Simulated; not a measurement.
## GaP monolayer: optical mode 2 E to A'' single part against strain, fitted and tested on a withheld row

System: GaP monolayer, 1 Ga and 1 P in the cell. From the study “GaP monolayer: modes against uniaxial strain along a, the zigzag direction, with the width clamped”.

Method: DFT LDA, scalar-relativistic, plane waves, PAW; PAW set soft_1. Settings shared by all rows: cutoff 420 eV, 9×9×1 k-mesh. The width is clamped, so the contraction across the strain that a free sheet shows is left out. These are harmonic frequencies at zero temperature: anharmonic shifts, linewidths and thermal expansion are left out. The starting cell was built on a prototype and not taken from a measurement. The PAW files were made for PBE; the program adapts parts of them to the functional of the run, but their partial waves stay those of PBE, an approximation that was not tested in this session. Only the zone centre was solved, so an instability at another wavevector cannot show here. In a sheet the LO-TO splitting vanishes at the zone centre, so no such term is missing here.

Optical modes are counted from below at rest and tracked from member to member by their patterns, and modes that stay within 0.3 cm⁻¹ of each other stand once; the cell is clamped and the atoms are relaxed.

Computed values, one withheld:

| strain (%) | optical mode 2 E to A'' single part (cm⁻¹) |
| --- | --- |
| -3 | ? |
| -2 | 447.92 |
| -1 | 442.64 |
| 0 | 436.52 |
| 1 | 429.56 |
| 2 | 421.64 |
| 3 | 413.18 |
| 4 | 403.78 |
| 5 | 393.66 |

Choose a law, fit it, and give the withheld optical mode 2 E to A'' single part (strain = -3 %).

**Law.** A mode that keeps its pattern shifts smoothly with strain, linearly at first; a cubic holds the slope and its change. In symbols, ω = c0 + c1 x + c2 x² + c3 x³, x in %, with optical mode 2 E to A'' single part in cm⁻¹.

**Fit.** Least squares on 8 rows gives c0 = 436.507, c1 = -6.5653, c2 = -0.42091 and c3 = 0.0040909.

| strain (%) | computed | fit | computed − fit |
| --- | --- | --- | --- |
| -2 | 447.92 | 447.921 | -0.001 |
| -1 | 442.64 | 442.647 | -0.007 |
| 0 | 436.52 | 436.507 | 0.013 |
| 1 | 429.56 | 429.525 | 0.035 |
| 2 | 421.64 | 421.725 | -0.085 |
| 3 | 413.18 | 413.133 | 0.047 |
| 4 | 403.78 | 403.773 | 0.007 |
| 5 | 393.66 | 393.669 | -0.009 |

At zero strain the mode shifts by -6.57 cm⁻¹, or -1.5 %, for each percent of strain.

**Prediction.** At strain = -3 % the law predicts 452.304 cm⁻¹. The computed value is 452.42 cm⁻¹, 0.116 above the prediction (under 0.1 % of it). The row lies beyond the fitted rows, so this is an extrapolation. The miss is 3.1 times the rms residual of the fit, 0.037.

Measured cost of this study's runs, whether or not they are used above (LDA, GaP, 2 atoms, k-mesh 9×9×1, cutoff 420 eV), all on 4 threads of Arm Neoverse V2, shared host:

| run | runs | wall time |
| --- | --- | --- |
| cell relaxation | 2 | 6 to 9.4 s each |
| DFPT phonons | 9 | 13 to 20 s each |
| relaxation of atoms | 8 | 9.6 to 13 s each |

[Hosts, paths, dates, database ids (printed as entryN), source tags and the programs' standing remarks are cut or masked in the printed files.]
